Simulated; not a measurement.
# The 1T-PbO2 bilayer (AA) under a gate

Wanted: Fermi level and gate voltage of the 1T-PbO2 bilayer (AA) as it is charged.

Method: plane-wave DFT, PBE-D3(BJ), built-in PAW.

**1. The structure**

The cell holds 6 atoms: 4 O and 2 Pb. Its edges and angles: a = 2.874 Å, b = 2.874 Å, c = 45.622 Å, α = 90.0°, β = 90.0°, γ = 120.0°. Regions: layer 1: 1T-PbO2, 3 atoms (2 O and 1 Pb); layer 2: 1T-PbO2, 3 atoms (2 O and 1 Pb). Vacuum lies along c.

**2. Relaxing the slab**

The starting cell is a guess, so the in-plane lattice and the atoms are relaxed first, with the slab cut off from its images along the normal.

input.yaml

```yaml
crystal:
  lattice:
    - [2.874242, 0.0, 0.0]
    - [-1.437121, 2.4891665886, 0.0]
    - [0.0, 0.0, 45.6222714697]
  atoms:
    - { symbol: O, position: [0.6666666667, 0.3333333333, 0.4197511299] }
    - { symbol: Pb, position: [0.0, 0.0, 0.4439842037] }
    - { symbol: O, position: [0.3333333333, 0.6666666667, 0.4682172774] }
    - { symbol: O, position: [0.6666666667, 0.3333333333, 0.5317827226] }
    - { symbol: Pb, position: [0.0, 0.0, 0.5560157963] }
    - { symbol: O, position: [0.3333333333, 0.6666666667, 0.5802488701] }
  periodic: [true, true, false]
kpoints:
  mp_grid: { grid: [12, 12, 1] }
hamiltonian:
  xc: pbe
  dispersion: d3bj
scf:
  occupations: { method: fermi_dirac, width: 0.05 }
  convergence: { dr2_threshold: 1.0e-09 }
relax:
  f_tol: 0.004
  max_steps: 90
  cell: {}
output:
  write_potential: true
  write_density: true
  volumetric_format: npy
```

Started as:

```
> dft run input.yaml --threads 4 --pin off --max-ram 12288MiB --backend cpu --events-out ev --progress --plain --runs-dir out
```

Numbers of over 12 decimals in the logs are rounded to 6 here.

Output:

```text
Warning: relax.cell: scf.convergence.dr2_threshold = 1e-9 eV is looser than the 1.99959282286e-10 eV advised for a relaxation that steers and ends on the stress (1e-10 eV for each atom of the cell: 6, times the square of relax.cell.stress_2d_tol = 0.05 N/m over 17.3 Å (the atoms' height at the walk's start and 5 Å past either face), 2.886e-2 GPa, over a crystal's default 0.05). What an SCF threshold leaves in a stress goes as its square root, and in the free energy as the threshold itself, and one threshold admits the most on a small cell: [figures from the program's tests cut] Set scf.convergence.dr2_threshold to 1.99959282286e-10 eV or tighter. [rest of the remark cut]
Engine: dft, aarch64-unknown-linux-gnu
Pseudopotentials: kind: paw
Pseudopotential: O, paw, valence charge 6, recommended cutoff 420 eV (normal), O.paw
Pseudopotential: Pb, paw, valence charge 14, recommended cutoff 420 eV (normal), Pb.paw
Functional definition: PBE
  parameter kappa = 0.804
  parameter beta = 0.066725
  exchange = pbe_x(kappa = kappa, mu = beta*pi^2/3)
  correlation = pbe_c(beta = beta)
Crystal: 6 atoms, lattice volume = 326.403 Å³
Basis set: ecut = 420 eV, 6393 PW (Γ), exchange–correlation on 40×40×640 points (8 copies of the dense FFT grid, shifted against one another)
Bands: 32, of which v1, the nominal top of the filled ones, is band 26 counted from 1 (25 counted from 0)
Symmetry: 12 space group operations
Space group: P-3m1 (ITA 164), of the structure as read, at distance tolerance 6.9e-5 Å
k-points: 19 of 144
Non-local potential: O, projectors of the file, l = 0: 2, l = 1: 2, l = 2: 1
Non-local potential: Pb, projectors of the file, l = 0: 2, l = 1: 2, l = 2: 2, l = 3: 2
PAW form: soft (Blöchl's): semilocal exchange-correlation on the pseudo side does not see the compensation charge
PAW one-centre angular grid: O, 110 points (default); XC on 64 Gauss nodes
PAW one-centre angular grid: Pb, 590 points (default); XC on 64 Gauss nodes
Initial density: superposition of atomic densities (neutral atoms: chi_scale 0, normalization atom), corrected by the library's trained network
Initial wavefunctions: pseudopotential atomic-orbital guess
Functional: x = pbe(κ = 0.804, μ = 0.219515), c = pbe(β = 0.066725)
SCF iter   1: F=—  HF=-26070.438671 eV  |F-HF|=—  |Δ(HF+E_count)|=         —  Δρ=3.05e-3  dr2=7.83e-2  ethr=1.77e-3  ⟨swp⟩=25.8  Hψ=7391  notcnv=0
preconditioner: auto → Resta (q_TF=auto, 2.009 Å⁻¹)  ε∞=1.7  [insulator: Δε(μ)=2.643 eV  Ē_g=18.324 eV  σ=0.050 eV  W_gap=1.00  n_scr=28 (ndim 8)  ℏωp=14.8 eV  f_vac=0.775  D(μ)=0.00/eV (n_scr^D=0)  ε∞_Penn≈1.7  vacuum switching on, ρ_ref=2.4e-2 e/Å³]
SCF iter   2: F=—  HF=-26070.446161 eV  |F-HF|=—  |Δ(HF+E_count)|=   7.49e-3  Δρ=4.20e-3  dr2=9.59e-2  ethr=1.51e-4  ⟨swp⟩=6.5  Hψ=2130  notcnv=0  defer=37
SCF iter   3: F=—  HF=-26070.432733 eV  |F-HF|=—  |Δ(HF+E_count)|=   1.34e-2  Δρ=8.75e-4  dr2=2.67e-3  ethr=1.51e-4  ⟨swp⟩=4.7  Hψ=1223  notcnv=0  defer=37
SCF iter   4: F=—  HF=-26070.433489 eV  |F-HF|=—  |Δ(HF+E_count)|=   7.56e-4  Δρ=3.70e-4  dr2=1.97e-4  ethr=5.13e-6  ⟨swp⟩=4.5  Hψ=1807  notcnv=0  defer=37
SCF iter   5: F=—  HF=-26070.433767 eV  |F-HF|=—  |Δ(HF+E_count)|=   2.78e-4  Δρ=9.47e-5  dr2=1.32e-5  ethr=3.79e-7  ⟨swp⟩=3.7  Hψ=1536  notcnv=0  defer=37
SCF iter   6: F=—  HF=-26070.433786 eV  |F-HF|=—  |Δ(HF+E_count)|=   1.97e-5  Δρ=1.72e-5  dr2=7.31e-7  ethr=2.53e-8  ⟨swp⟩=3.7  Hψ=1654  notcnv=0  defer=37
SCF iter   7: F=—  HF=-26070.433854 eV  |F-HF|=—  |Δ(HF+E_count)|=   6.72e-5  Δρ=5.75e-6  dr2=6.04e-8  ethr=1.41e-9  ⟨swp⟩=3.8  Hψ=1614  notcnv=0  defer=37
SCF iter   8: F=—  HF=-26070.433854 eV  |F-HF|=—  |Δ(HF+E_count)|=   9.72e-8  Δρ=1.41e-6  dr2=6.26e-9  ethr=1.16e-10  ⟨swp⟩=3.7  Hψ=1598  notcnv=0  defer=37
SCF iter   9: F=-26070.433854 eV  HF=-26070.433854 eV  |F-HF|=2.51e-10  |Δ(HF+E_count)|=  3.38e-10  Δρ=2.92e-7  dr2=3.27e-10  ethr=1.92e-12  ⟨swp⟩=15.8  Hψ=6645  notcnv=0
SCF 1 converged in 9 iterations: F = -26070.433854 eV  dr2 = 3.27e-10
  greatest PAW one-centre occupation: 0.993 electrons in one spin orbital (limit 2), on the Pb atom at site 4 (counted from 0), in its partial waves of l = 2
relax step   1: F+E_penalty+E_count = -26070.43385372 eV  Δ(F+E_penalty+E_count) = +0.000e0 eV  max|allowed force component| = 5.020e0 eV/Å  Δτ_max = 0.0000 Å  P = +116.797 N/m  Ω = 326.403 Å³  fix = [c, alpha, beta]  reactions: c +0.000 N/m  (9 SCF iters, accepted)
Crystal: 6 atoms, lattice volume = 358.961 Å³
Basis set: ecut = 420 eV, 6813 PW (Γ), exchange–correlation on 40×40×640 points (8 copies of the dense FFT grid, shifted against one another)
Initial density: handed on by an earlier stage of this run
Initial wavefunctions: those handed on with the density
iter 1 solved again at ethr=1.67e-3 eV; its pass at ethr=3.10e-3 eV (dr2=8.70e-1 eV) is discarded
SCF iter   1: F=—  HF=-26075.266230 eV  |F-HF|=—  |Δ(HF+E_count)|=         —  Δρ=1.79e-2  dr2=8.80e-1  ethr=1.67e-3  ⟨swp⟩=1.4  Hψ=6021  notcnv=0
preconditioner: auto → Resta (q_TF=auto, 1.977 Å⁻¹)  ε∞=1.7  [insulator: Δε(μ)=1.923 eV  Ē_g=16.873 eV  σ=0.050 eV  W_gap=1.00  n_scr=28 (ndim 8)  ℏωp=14.1 eV  f_vac=0.775  D(μ)=0.00/eV (n_scr^D=0)  ε∞_Penn≈1.7  vacuum switching on, ρ_ref=2.1e-2 e/Å³]
SCF iter   2: F=—  HF=-26075.004674 eV  |F-HF|=—  |Δ(HF+E_count)|=   2.62e-1  Δρ=5.26e-3  dr2=8.21e-2  ethr=1.67e-3  ⟨swp⟩=4.2  Hψ=1719  notcnv=0  defer=12
SCF iter   3: F=—  HF=-26074.980324 eV  |F-HF|=—  |Δ(HF+E_count)|=   2.43e-2  Δρ=1.71e-3  dr2=6.57e-3  ethr=1.58e-4  ⟨swp⟩=4.7  Hψ=1811  notcnv=0  defer=35
SCF iter   4: F=—  HF=-26074.980829 eV  |F-HF|=—  |Δ(HF+E_count)|=   5.04e-4  Δρ=8.57e-4  dr2=2.93e-3  ethr=1.26e-5  ⟨swp⟩=3.5  Hψ=1351  notcnv=0  defer=35
SCF iter   5: F=—  HF=-26074.981208 eV  |F-HF|=—  |Δ(HF+E_count)|=   3.79e-4  Δρ=8.09e-4  dr2=4.25e-3  ethr=5.64e-6  ⟨swp⟩=4.0  Hψ=1309  notcnv=0  defer=35
SCF iter   6: F=—  HF=-26074.980829 eV  |F-HF|=—  |Δ(HF+E_count)|=   3.79e-4  Δρ=3.48e-4  dr2=7.43e-4  ethr=5.64e-6  ⟨swp⟩=1.9  Hψ=778  notcnv=0  defer=35
SCF iter   7: F=—  HF=-26074.980785 eV  |F-HF|=—  |Δ(HF+E_count)|=   4.42e-5  Δρ=4.43e-5  dr2=8.18e-6  ethr=1.43e-6  ⟨swp⟩=3.5  Hψ=1100  notcnv=0  defer=35
SCF iter   8: F=—  HF=-26074.980792 eV  |F-HF|=—  |Δ(HF+E_count)|=   7.31e-6  Δρ=1.10e-5  dr2=2.50e-7  ethr=1.57e-8  ⟨swp⟩=4.3  Hψ=1754  notcnv=0  defer=35
SCF iter   9: F=—  HF=-26074.980862 eV  |F-HF|=—  |Δ(HF+E_count)|=   7.03e-5  Δρ=3.50e-6  dr2=3.03e-8  ethr=4.80e-10  ⟨swp⟩=3.9  Hψ=1628  notcnv=0  defer=35
[...]
relax step   8: F+E_penalty+E_count = -26077.61765861 eV  Δ(F+E_penalty+E_count) = -5.040e-1 eV  max|allowed force component| = 6.196e-3 eV/Å  Δτ_max = 0.0000 Å  P = +7.924 N/m  Ω = 431.083 Å³  fix = [c, alpha, beta]  reactions: c +0.000 N/m  stress off target by 7.92e0 N/m on what of the cell is left free  SCF on the basis re-selected at this cell (its energy is not comparable with the rows above)  (8 SCF iters)
relax step   9: F+E_penalty+E_count = -26077.71972299 eV  Δ(F+E_penalty+E_count) = -1.021e-1 eV  max|allowed force component| = 8.987e-3 eV/Å  Δτ_max = 0.0598 Å  P = +2.634 N/m  Ω = 447.200 Å³  energy of the carried Pulay correction = -1.273e-2 eV  fix = [c, alpha, beta]  reactions: c +0.000 N/m  (10 SCF iters, accepted)
relax step  10: F+E_penalty+E_count = -26077.72177518 eV  Δ(F+E_penalty+E_count) = -2.052e-3 eV  max|allowed force component| = 1.141e-2 eV/Å  Δτ_max = 0.0646 Å  P = -0.895 N/m  Ω = 459.814 Å³  energy of the carried Pulay correction = -2.558e-2 eV  fix = [c, alpha, beta]  reactions: c -0.000 N/m  (9 SCF iters, accepted)
relax step  11: F+E_penalty+E_count = -26077.72720129 eV  Δ(F+E_penalty+E_count) = -5.426e-3 eV  max|allowed force component| = 1.978e-3 eV/Å  Δτ_max = 0.0188 Å  P = -0.035 N/m  Ω = 456.684 Å³  energy of the carried Pulay correction = -2.212e-2 eV  fix = [c, alpha, beta]  reactions: c -0.000 N/m  (8 SCF iters, accepted)
relax step  12: F+E_penalty+E_count = -26077.75122275 eV  Δ(F+E_penalty+E_count) = -2.402e-2 eV  max|allowed force component| = 1.034e-3 eV/Å  Δτ_max = 0.0000 Å  P = +0.090 N/m  Ω = 456.684 Å³  fix = [c, alpha, beta]  reactions: c +0.000 N/m  stress off target by 8.96e-2 N/m on what of the cell is left free  SCF on the basis re-selected at this cell (its energy is not comparable with the rows above)  (8 SCF iters)
relax step  13: F+E_penalty+E_count = -26077.75103498 eV  Δ(F+E_penalty+E_count) = +1.878e-4 eV  max|allowed force component| = 1.538e-4 eV/Å  Δτ_max = 0.0009 Å  P = +0.000 N/m  Ω = 457.022 Å³  energy of the carried Pulay correction = -2.094e-4 eV  fix = [c, alpha, beta]  reactions: c +0.000 N/m  (7 SCF iters, accepted)
iter 1 solved again at ethr=1.62e-7 eV; its pass at ethr=3.10e-3 eV (dr2=8.40e-5 eV) is discarded
SCF iter   1: F=—  HF=-26077.751243 eV  |F-HF|=—  |Δ(HF+E_count)|=         —  Δρ=2.93e-6  dr2=5.80e-9  ethr=1.62e-7  ⟨swp⟩=7.3  Hψ=8188  notcnv=0
eigensolver tolerance schedule: the retry pair's looser diagonalisation over-reported the residual by 14491.88 of it (diagonalisation noise at 3.09 of the residual, at the tolerance the schedule requests for it); recorded, not acted on — ethr = c·dr2/N_el stays at c = 1.0e-1
preconditioner: auto → Resta (q_TF=auto, 1.899 Å⁻¹)  ε∞=1.7  [insulator: Δε(μ)=0.923 eV  Ē_g=15.467 eV  σ=0.050 eV  W_gap=1.00  n_scr=26 (ndim 8)  ℏωp=12.5 eV  f_vac=0.790  D(μ)=0.00/eV (n_scr^D=0)  ε∞_Penn≈1.7  vacuum switching on, ρ_ref=1.7e-2 e/Å³]
SCF iter   2: F=—  HF=-26077.751276 eV  |F-HF|=—  |Δ(HF+E_count)|=   3.31e-5  Δρ=1.55e-6  dr2=2.81e-9  ethr=1.12e-11  ⟨swp⟩=7.5  Hψ=3001  notcnv=0
SCF iter   3: F=—  HF=-26077.751276 eV  |F-HF|=—  |Δ(HF+E_count)|=   4.20e-9  Δρ=1.34e-6  dr2=1.24e-8  ethr=5.40e-12  ⟨swp⟩=3.1  Hψ=1240  notcnv=0  recentre
SCF iter   4: F=—  HF=-26077.751276 eV  |F-HF|=—  |Δ(HF+E_count)|=  6.37e-10  Δρ=5.39e-7  dr2=1.41e-9  ethr=5.40e-12  ⟨swp⟩=3.9  Hψ=1432  notcnv=0
SCF iter   5: F=-26077.751276 eV  HF=-26077.751276 eV  |F-HF|=3.13e-10  |Δ(HF+E_count)|=  1.20e-10  Δρ=2.32e-7  dr2=1.11e-10  ethr=1.92e-12  ⟨swp⟩=19.5  Hψ=5756  notcnv=0
SCF 14 converged in 5 iterations: F = -26077.751276 eV  dr2 = 1.11e-10
relax step  14: F+E_penalty+E_count = -26077.75127575 eV  Δ(F+E_penalty+E_count) = -2.408e-4 eV  max|allowed force component| = 1.660e-4 eV/Å  Δτ_max = 0.0000 Å  P = +0.001 N/m  Ω = 457.022 Å³  fix = [c, alpha, beta]  reactions: c +0.000 N/m  stress off target by 1.39e-3 N/m on what of the cell is left free  SCF on the basis re-selected at this cell (its energy is not comparable with the rows above)  (5 SCF iters)
basis re-selected at this cell: Δ(F+E_penalty+E_count) = -2.408e-4 eV, ΔP = +0.001 N/m vs the last step (what re-selecting the basis moved, of the pressure what is left beyond the Pulay correction that the steps carried, after the strain that the cell walked since its last selection, with what the two solves' SCF thresholds leave and, on support functions, any second-order correction that the steps lacked; it is no m [...]
WARN: The output density's exchange-correlation potential varies sharply where the density is thin. Do not read a vacuum level from v_tot or v_xc, or from such a field of the output density. On a cell that repeats whose density bears no net charge and no dipole along the vacuum's axis use v_es (v_loc + v_h of the components); under efield.dipole_correction with no amplitude use v_es + v_field, which holds any externa [...]
SCF converged after 5 iterations
Free energy (F): -26077.751276 eV
Harris-Foulkes:  -26077.751276 eV  (|F-HF|=3.13e-10)
Internal energy: -26077.751263 eV  (E = F + TS)
E sigma→0 (E₀):  -26077.751270 eV
Entropy (-TS):   -0.000012 eV (-0.002 meV/atom)
Fermi energy:    -7.452392 eV
--- Per-component energies (eV) ---
  E_band       = -901.150052
  E_kinetic    = 1275.995078
  E_local      = -214084.061521  (includes V_loc(G=0)·N_el)
  E_nonlocal   = 902.379123
  E_hartree    = 106239.542904
  E_xc         = -726.734670
  E_vxc        = -629.951886  (∫ρ·V_xc dr)
  E_paw        = -21463.686735  (= ΣΔE_a)
  E_vpaw       = -844.606609  (= ΣTr[D̂ρ^β])
  E_aug_tail   = 0.009420  (compensation charges beyond the density's cutoff)
  E_ewald      = 101779.714248
  E_disp       = -0.909111  (pairwise vdW)
  E_smearing   = -0.000012  (= −TS)
  E_closure    = -0.000000  (closes the sum)
  Σ components = -26077.751276   (vs F -26077.751276, Δ=0.00e0)
--- Forces (eV/Å), atoms counted from 1 ---
  atom   1  O      0.00000000    -0.00000000     0.00016599
  atom   2  Pb     0.00000000     0.00000000    -0.00012434
  atom   3  O      0.00000000     0.00000000    -0.00014249
  atom   4  O      0.00000000    -0.00000000     0.00014249
  atom   5  Pb     0.00000000    -0.00000000     0.00012434
  atom   6  O      0.00000000     0.00000000    -0.00016599
  max |Σ_I F_I| component: 2.31e-17 eV/Å
--- 2D stress c σ (N/m, compression-positive) ---
        0.001386      -0.000000      -0.000000
       -0.000000       0.001386       0.000000
       -0.000000       0.000000       0.000000
  P = ½ c Tr σ = 0.0014 N/m
--- Band table (eV; the first three rows and the last of 19) ---
  k-point 0: bands = [... 22 lower, -8.4890, -8.4209, -8.4209, -8.3633, -7.0975, -6.2810, -2.9811, -2.6891, ... 2 higher]
  k-point 1: bands = [... 22 lower, -8.5032, -8.4789, -8.4040, -8.2676, -6.7896, -6.1415, -2.7546, -2.4431, ... 2 higher]
  k-point 2: bands = [... 22 lower, -8.5502, -8.4526, -8.3609, -8.1708, -6.1239, -5.7864, -2.2290, -1.8583, ... 2 higher]
  k-point 18: bands = [... 22 lower, -8.3946, -8.3946, -8.0460, -8.0460, -4.3385, -4.2573, 0.3591, 1.0451, ... 2 higher]
  the weakly bound empty levels are not read free of the cell's end (no_gap_told)
--- Relaxed structure (11 steps of the walk, 11 accepted, 3 SCFs on fresh bases) ---
  F+E_penalty+E_count = -26077.75127575 eV   max|allowed force component| = 1.660e-4 eV/Å   (the final SCF, on the basis selected at the relaxed cell)
  cell:  # Å, volume = 457.0217 Å³
    - [3.401063, 0, 0]
    - [-1.700531, 2.945407, 0]
    - [0, 0, 45.6222714697]
  atoms:
    - { symbol: O, position: [0.666667, 0.333333, 0.426914] }
    - { symbol: Pb, position: [0, 0, 0.450266] }
    - { symbol: O, position: [0.333333, 0.666667, 0.473544] }
    - { symbol: O, position: [0.666667, 0.333333, 0.526456] }
    - { symbol: Pb, position: [0, 0, 0.549734] }
    - { symbol: O, position: [0.333333, 0.666667, 0.573086] }
```

Elapsed: 76 s, on 4 threads of Arm Neoverse V1, shared host; peak memory 0.95 GiB.

The steps of the relaxation:

```
step  energy less that of the first step (eV)  largest force component (eV/Å)  volume (Å³)
   1                                   0.0000                          5.0199       326.40
   2                                  -4.5470                          1.3406       358.96
   3                                  -6.1417                          0.5820       393.07
   4                                  -6.6661                          0.1711       425.21
   5                                  -6.6778                          0.0423       430.70
   6                                  -6.6795                          0.0446       430.83
   7                                  -6.6798                          0.0012       431.08
  8*                                  -7.1838                          0.0062       431.08
   9                                  -7.2859                          0.0090       447.20
  10                                  -7.2879                          0.0114       459.81
  11                                  -7.2933                          0.0020       456.68
 12*                                  -7.3174                          0.0010       456.68
  13                                  -7.3172                          0.0002       457.02
 14*                                  -7.3174                          0.0002       457.02
```

Relaxation steps marked * repeat the geometry before them on a plane-wave basis chosen anew for their cell, so energy and pressure can jump there.

The run keeps the 12 symmetry operations that it works with, so distortions that break them were not tested.

```
cell as run  before  after   change
      a (Å)   2.874  3.401  +18.3 %
      b (Å)   2.874  3.401  +18.3 %
```

The atoms that moved most (Å, along periodic axes as changes of fractional coordinates times the final cell, across vacuum about the mean position):

```
atom     dx     dy      dz  length
  O1  0.000  0.000   0.327   0.327
  O6  0.000  0.000  -0.327   0.327
 Pb5  0.000  0.000  -0.287   0.287
 Pb2  0.000  0.000   0.287   0.287
  O4  0.000  0.000  -0.243   0.243
  O3  0.000  0.000   0.243   0.243
```

Final coordinates:

```xyz
6
Lattice="3.4011 0.0000 0.0000 -1.7005 2.9454 0.0000 0.0000 0.0000 45.6223" Properties=species:S:1:pos:R:3
O     1.7005    0.9818   19.4768
Pb    0.0000    0.0000   20.5422
O     0.0000    1.9636   21.6041
O     1.7005    0.9818   24.0181
Pb    0.0000    0.0000   25.0801
O     0.0000    1.9636   26.1455
```

The lattice constant a goes from 2.874 to 3.401 Å.

(Continued in part 2 of 4.)

[Logs are printed without paths, hosts, clocks, repeated set-up lines and the standing remarks that a program may print on its own settings, such as how far it seeks lower states.]

[Hosts, paths, dates, database ids (printed as entryN), source tags and the programs' standing remarks are cut or masked in the printed files.]

[Maps of the electrostatic potential energy from the program leave out the sawtooth potential of an applied field or a dipole correction, so their vacuum need not be flat; planar profiles and work functions include it.]
